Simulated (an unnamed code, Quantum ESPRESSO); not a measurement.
# Screening and band shifts of 1T-SnF2, 2 layers, AA' stacking, part 2 of 6

Aim: how 1T-SnF2, 2 layers, AA' stacking screens a field along its normal, and what the field does to its bands.

Quantum ESPRESSO 7.5; plane-wave DFT, PBE, GBRV ultrasoft pseudopotentials; geometry and cross-check by the unnamed code with PAW datasets.

So far: The starting structure; Relaxation with the unnamed code.

## 3. SCF with pw.x: no field

The zero-field run is the reference. tefield and dipfield are on already, so that all runs share k-points and boundary.

Level of this step: plane-wave DFT, PBE, GBRV ultrasoft pseudopotentials (Quantum ESPRESSO 7.5).

File f0.in:

```
&control
  prefix = 'f0'
  outdir = './out'
  pseudo_dir = './pseudo'
  calculation = 'scf'
  tprnfor = .true.
  tefield = .true.
  dipfield = .true.
/
&system
  ibrav = 0
  nat = 6
  ntyp = 2
  ecutwfc = 40
  ecutrho = 200
  occupations = 'smearing'
  smearing = 'fd'
  degauss = 0.004
  edir = 3
  emaxpos = 0.97
  eopreg = 0.04
  eamp = 0.0
/
&electrons
  conv_thr = 1e-09
  mixing_beta = 0.4
  electron_maxstep = 120
  mixing_mode = 'plain'
/
ATOMIC_SPECIES
  F   18.9984  f_pbe_v1.4.uspp.F.UPF
  Sn  118.7100  sn_pbe_v1.4.uspp.F.UPF
CELL_PARAMETERS angstrom
  3.94996046921030 -0.00000000000000 0.00000000000000
  -1.97498023460515 3.42076611028042 -0.00000000000000
  0.00000000000000 -0.00000000000000 24.84992745760000
ATOMIC_POSITIONS crystal
  F   0.666666666667 0.333333333333 0.391501855852
  Sn  0.000000000000 -0.000000000000 0.428617760411
  F   0.333333333333 0.666666666667 0.465642190270
  F   0.666666666667 0.333333333333 0.533276649074
  Sn  0.333333333333 0.666666666667 0.573087713644
  F   -0.000000000000 0.000000000000 0.607873830748
K_POINTS automatic
  12 12 1 0 0 0
```

Started as:

```console
$ OMP_NUM_THREADS=1 mpirun -n 4 pw.x -nk 4 -in f0.in > f0.out
```

Output:

```text
Program PWSCF v.7.5 starts
[citation notice left out]

     Parallel version (MPI & OpenMP), running on       4 processor cores
     Number of MPI processes:                 4
     Threads/MPI process:                     1

     MPI processes distributed on     1 nodes
[...]
Current dimensions of program PWSCF are:
     Max number of different atomic species (ntypx) = 10
     Max number of k-points (npk) =  40000
     Max angular momentum in pseudopotentials (lmaxx) =  4
     Presently no symmetry can be used with electric field

     K-points division:     npool     =       4
     Subspace diagonalization in iterative solution of the eigenvalue problem:
     a serial algorithm will be used

     G-vector sticks info
     --------------------
     sticks:   dense  smooth     PW     G-vecs:    dense   smooth      PW
     Sum         769     613    199               108151    77241   14177

     Using Slab Decomposition

     bravais-lattice index     =            0
     lattice parameter (alat)  =       7.4643  a.u.
     unit-cell volume          =    2265.8850 (a.u.)^3
     number of atoms/cell      =            6
     number of atomic types    =            2
     number of electrons       =        56.00
     number of Kohn-Sham states=           34
     kinetic-energy cutoff     =      40.0000  Ry
     charge density cutoff     =     200.0000  Ry
     scf convergence threshold =      1.0E-09
     mixing beta               =       0.4000
     number of iterations used =            8  plain     mixing
     Exchange-correlation=  SLA  PW   PBX  PBC
                           (   1   4   3   4   0   0   0)

     celldm(1)=   7.464343  celldm(2)=   0.000000  celldm(3)=   0.000000
     celldm(4)=   0.000000  celldm(5)=   0.000000  celldm(6)=   0.000000

     crystal axes: (cart. coord. in units of alat)
               a(1) = (   1.000000  -0.000000   0.000000 )
               a(2) = (  -0.500000   0.866025  -0.000000 )
               a(3) = (   0.000000  -0.000000   6.291184 )

     reciprocal axes: (cart. coord. in units 2 pi/alat)
               b(1) = (  1.000000  0.577350  0.000000 )
               b(2) = (  0.000000  1.154701  0.000000 )
               b(3) = (  0.000000  0.000000  0.158953 )

     PseudoPot. # 1 for F  read from file:
     ./pseudo/f_pbe_v1.4.uspp.F.UPF
     Pseudo is Ultrasoft, Zval =  7.0
     Generated by new atomic code, or converted to UPF format
     Using radial grid of  799 points,  4 beta functions with:
                l(1) =   0
                l(2) =   0
                l(3) =   1
                l(4) =   1
     Q(r) pseudized with  8 coefficients,  rinner =    0.950   0.950   0.950

     PseudoPot. # 2 for Sn read from file:
     ./pseudo/sn_pbe_v1.4.uspp.F.UPF
     Pseudo is Ultrasoft + core correction, Zval = 14.0
     Generated by new atomic code, or converted to UPF format
     Using radial grid of  891 points,  6 beta functions with:
                l(1) =   0
                l(2) =   0
                l(3) =   1
                l(4) =   1
                l(5) =   2
                l(6) =   2
     Q(r) pseudized with  8 coefficients,  rinner =    1.350   1.350   1.350
                                                       1.350   1.350

     atomic species   valence    mass     pseudopotential
     F                 7.00    18.99840     F ( 1.00)
     Sn               14.00   118.71000     Sn( 1.00)

     No symmetry found

   Cartesian axes

     site n.     atom                  positions (alat units)
         1        F      tau(   1) = (   0.5000000   0.2886751   2.4630101  )
         2        Sn     tau(   2) = (   0.0000000  -0.0000000   2.6965131  )
         3        F      tau(   3) = (  -0.0000000   0.5773503   2.9294406  )
         4        F      tau(   4) = (   0.5000000   0.2886751   3.3549414  )
         5        Sn     tau(   5) = (  -0.0000000   0.5773503   3.6054002  )
         6        F      tau(   6) = (   0.0000000   0.0000000   3.8242460  )

     number of k points=    74  Fermi-Dirac smearing, width (Ry)=  0.0040
                       cart. coord. in units 2pi/alat
        k(    1) = (   0.0000000   0.0000000   0.0000000), wk =   0.0138889
        k(    2) = (   0.0000000   0.0962250   0.0000000), wk =   0.0277778
        k(    3) = (   0.0000000   0.1924501   0.0000000), wk =   0.0277778
        k(    4) = (   0.0000000   0.2886751   0.0000000), wk =   0.0277778
        k(    5) = (   0.0000000   0.3849002   0.0000000), wk =   0.0277778
        k(    6) = (   0.0000000   0.4811252   0.0000000), wk =   0.0277778
        k(    7) = (   0.0000000  -0.5773503   0.0000000), wk =   0.0138889
        k(    8) = (   0.0833333   0.0481125   0.0000000), wk =   0.0277778
        k(    9) = (   0.0833333   0.1443376   0.0000000), wk =   0.0277778
        k(   10) = (   0.0833333   0.2405626   0.0000000), wk =   0.0277778
[...]
k(   74) = (  -0.5000000  -0.8660254   0.0000000), wk =   0.0138889

     Dense  grid:   108151 G-vectors     FFT dimensions: (  36,  36, 216)

     Smooth grid:    77241 G-vectors     FFT dimensions: (  32,  32, 192)

     Initial potential from superposition of free atoms

     starting charge      53.9999, renormalised to      56.0000

     negative rho (up, down):  6.531E-04 0.000E+00

     Adding external electric field

     Computed dipole along edir(3) :
        Dipole                0.0623 Ry au,          0.1583 Debye
        Dipole field          0.0003 Ry au,

        Potential amp.       -0.0311 Ry
        Total length         45.0812 bohr

     Starting wfcs are   34 randomized atomic wfcs

     Self-consistent Calculation

     iteration #  1     ecut=    40.00 Ry     beta= 0.40
     Davidson diagonalization with overlap
     ethr =  1.00E-02,  avg # of iterations =  2.0

     negative rho (up, down):  5.861E-05 0.000E+00

     Adding external electric field

     Computed dipole along edir(3) :
        Dipole               -0.1542 Ry au,         -0.3920 Debye
        Dipole field         -0.0009 Ry au,

        Potential amp.        0.0771 Ry
        Total length         45.0812 bohr

     total energy              =    -513.14770683 Ry
     estimated scf accuracy    <       0.65516406 Ry

     iteration #  2     ecut=    40.00 Ry     beta= 0.40
[...]
negative rho (up, down):  1.748E-04 0.000E+00

[...]
Dipole               -0.0677 Ry au,         -0.1721 Debye
[...]
total energy              =    -513.24128323 Ry
     estimated scf accuracy    <       0.00583928 Ry

     iteration #  5     ecut=    40.00 Ry     beta= 0.40
[...]
negative rho (up, down):  2.766E-04 0.000E+00

[...]
Dipole               -0.0801 Ry au,         -0.2035 Debye
[...]
total energy              =    -513.24161514 Ry
     estimated scf accuracy    <       0.00115150 Ry

     iteration #  6     ecut=    40.00 Ry     beta= 0.40
[...]
c_bands:  1 eigenvalues not converged
     c_bands:  1 eigenvalues not converged
[...]
negative rho (up, down):  3.067E-04 0.000E+00

[...]
Dipole               -0.0758 Ry au,         -0.1927 Debye
[...]
total energy              =    -513.24178626 Ry
     estimated scf accuracy    <       0.00009109 Ry

     iteration #  7     ecut=    40.00 Ry     beta= 0.40
[...]
negative rho (up, down):  3.264E-04 0.000E+00

[...]
Dipole               -0.0774 Ry au,         -0.1968 Debye
[...]
total energy              =    -513.24179486 Ry
     estimated scf accuracy    <       0.00001734 Ry

     iteration #  8     ecut=    40.00 Ry     beta= 0.40
[...]
negative rho (up, down):  3.419E-04 0.000E+00

[...]
Dipole               -0.0770 Ry au,         -0.1958 Debye
[...]
total energy              =    -513.24180280 Ry
     estimated scf accuracy    <       0.00000302 Ry

     iteration #  9     ecut=    40.00 Ry     beta= 0.40
[...]
negative rho (up, down):  3.489E-04 0.000E+00

[...]
Dipole               -0.0772 Ry au,         -0.1961 Debye
[...]
total energy              =    -513.24180237 Ry
     estimated scf accuracy    <       0.00000170 Ry

     iteration # 10     ecut=    40.00 Ry     beta= 0.40
[...]
negative rho (up, down):  3.528E-04 0.000E+00

[...]
Dipole               -0.0771 Ry au,         -0.1961 Debye
[...]
total energy              =    -513.24180254 Ry
     estimated scf accuracy    <       0.00000011 Ry

     iteration # 11     ecut=    40.00 Ry     beta= 0.40
[...]
negative rho (up, down):  3.551E-04 0.000E+00

[...]
Dipole               -0.0771 Ry au,         -0.1959 Debye
[...]
total energy              =    -513.24180259 Ry
     estimated scf accuracy    <       0.00000004 Ry

     iteration # 12     ecut=    40.00 Ry     beta= 0.40
[...]
negative rho (up, down):  3.586E-04 0.000E+00

[...]
Dipole               -0.0771 Ry au,         -0.1960 Debye
[...]
End of self-consistent calculation

          k = 0.0000 0.0000 0.0000 (  9713 PWs)   bands (ev):

   -25.1222 -24.5425 -24.3240 -23.9104 -23.2877 -23.2877 -23.2698 -23.2502
   -23.2502 -22.5768 -22.5768 -22.5570 -22.5570 -22.5350  -8.3733  -7.5518
    -6.6233  -6.6233  -6.3648  -6.2556  -6.2556  -5.7733  -5.7733  -5.6859
    -5.6859  -5.3240  -4.9816  -3.8946  -0.2897   1.0875   3.4203   3.4203
     4.0300   4.0300

          k = 0.0000 0.0962 0.0000 (  9705 PWs)   bands (ev):

   -25.1138 -24.5588 -24.3151 -23.9337 -23.2880 -23.2820 -23.2719 -23.2478
   -23.2316 -22.5772 -22.5733 -22.5545 -22.5446 -22.5291  -8.4618  -7.6830
    -6.7626  -6.7036  -6.3596  -6.2173  -6.1969  -5.8915  -5.8630  -5.5806
    -5.5616  -5.2242  -4.8689  -3.8197  -0.2174   1.1337   3.0181   3.2602
     3.4676   3.5567

          k = 0.0000 0.1925 0.0000 (  9731 PWs)   bands (ev):

   -25.0929 -24.5991 -24.2887 -23.9926 -23.2889 -23.2831 -23.2744 -23.2413
   -23.1719 -22.5781 -22.5735 -22.5479 -22.5464 -22.4717  -8.6805  -7.9964
    -6.9602  -6.8700  -6.4401  -6.2014  -6.1468  -6.0037  -5.8510  -5.4666
    -5.4463  -5.1008  -4.5048  -3.5952  -0.0207   1.2550   2.7812   3.2227
     3.4285   3.5946

          k = 0.0000 0.2887 0.0000 (  9731 PWs)   bands (ev):

   -25.0705 -24.6417 -24.2526 -24.0617 -23.2927 -23.2902 -23.2753 -23.2323
   -23.0937 -22.5794 -22.5765 -22.5542 -22.5387 -22.3938  -8.9428  -8.3440
    -7.1282  -7.0485  -6.5748  -6.3101  -6.1382  -6.0030  -5.7668  -5.3789
    -5.3564  -5.0615  -4.0312  -3.2528   0.2375   1.3810   2.3692   2.9411
     3.7634   3.7743

          k = 0.0000 0.3849 0.0000 (  9703 PWs)   bands (ev):

   -25.0586 -24.6669 -24.2276 -24.1108 -23.3038 -23.2915 -23.2763 -23.2233
   -23.0220 -22.5815 -22.5807 -22.5613 -22.5296 -22.3222  -9.1783  -8.6302
    -7.2574  -7.2009  -6.7070  -6.4391  -6.1168  -5.9768  -5.7170  -5.3182
    -5.2898  -5.0672  -3.6001  -2.8805   0.4603   1.3594   2.1905   2.7590
     3.9267   4.5208

          k = 0.0000 0.4811 0.0000 (  9685 PWs)   bands (ev):

   -25.0581 -24.6729 -24.2335 -24.1180 -23.3126 -23.2924 -23.2771 -23.2167
   -22.9732 -22.5869 -22.5817 -22.5655 -22.5229 -22.2733  -9.3390  -8.8124
    -7.3389  -7.3024  -6.7990  -6.5291  -6.0908  -5.9604  -5.7051  -5.2829
    -5.2528  -5.0820  -3.2979  -2.5917   0.5715   1.2272   2.2206   2.7358
     4.0423   4.6314

[...]
the Fermi energy is    -1.2536 ev

!    total energy              =    -513.24180260 Ry
     estimated scf accuracy    <          6.0E-10 Ry
     smearing contrib. (-TS)   =      -0.00000000 Ry
     internal energy E=F+TS    =    -513.24180260 Ry

     The total energy is F=E-TS. E is the sum of the following terms:
     one-electron contribution =   -3616.15890149 Ry
     hartree contribution      =    1828.44059256 Ry
     xc contribution           =    -123.31910615 Ry
     ewald contribution        =    1397.79557949 Ry
     electric field correction =       0.00003298 Ry

     convergence has been achieved in  12 iterations

     negative rho (up, down):  3.586E-04 0.000E+00

     Forces acting on atoms (cartesian axes, Ry/au):

     atom    1 type  1   force =     0.00000001    0.00000006   -0.00056149
     atom    2 type  2   force =     0.00000005   -0.00000016   -0.00257628
     atom    3 type  1   force =     0.00000001    0.00000002   -0.00039734
     atom    4 type  1   force =     0.00000004    0.00000001    0.00042981
     atom    5 type  2   force =    -0.00000015    0.00000007    0.00246126
     atom    6 type  1   force =     0.00000004    0.00000000    0.00064405

     Total force =     0.003710     Total SCF correction =     0.000077

[...]
=------------------------------------------------------------------------------=
   JOB DONE.
=------------------------------------------------------------------------------=
[key lines of the parts left out:]
Dipole field         -0.0004 Ry au,
```

This step gave:

* free energy: -6983.0105 eV
* Fermi energy: -1.254 eV
* dipole along the normal: -0.04081 e·Å
* valence top, on the run's zero: -2.269 eV
* conduction bottom, on the run's zero: -0.2897 eV
* gap by band count: 1.979 eV

The run needed 12 iterations to bring the estimated error under 1e-09 Ry; the largest force on any atom, held or free, is 0.07 eV/Å.

## 4. Electrostatic potential

The vacuum level is read from the electrostatic potential (plot_num = 11), averaged over planes.

File f0.pot.in:

```
&inputpp
  prefix = 'f0'
  outdir = './out'
  filplot = 'f0.pot.dat'
  plot_num = 11
/
```

Started as:

```console
$ OMP_NUM_THREADS=1 mpirun -n 4 pp.x -in f0.pot.in > f0.pot.out
```

Read from the output:

| Property | Result |
| --- | --- |
| slope of the potential above | 1.37e-5 eV/Å |
| upper vacuum line continued to the top atoms, over the valence top | 6.053 eV |
| slope of the potential below | -1.70e-5 eV/Å |
| lower vacuum line continued to the bottom atoms, over the valence top | 5.507 eV |
| vacuum level at the upper face over the valence top of the mesh | 6.053 eV |
| vacuum level at the lower face over the valence top of the mesh | 5.507 eV |

The vacuum is flat to 0.1 meV/Å, so its level is well defined. Inside the slab the curve depends on the local part of the pseudopotentials; only the vacuum level has a meaning of its own.

[end of part 2 of 6]

[Logs are printed without paths, hosts, clocks, repeated set-up lines and the standing remarks that a program may print on its own settings, such as how far it seeks lower states.]

[Hosts, paths, dates, database ids (printed as entryN), source tags and the programs' standing remarks are cut or masked in the printed files.]

[Maps of the electrostatic potential energy from the unnamed code leave out the sawtooth potential of an applied field or a dipole correction, so their vacuum need not be flat; planar profiles and work functions include it.]
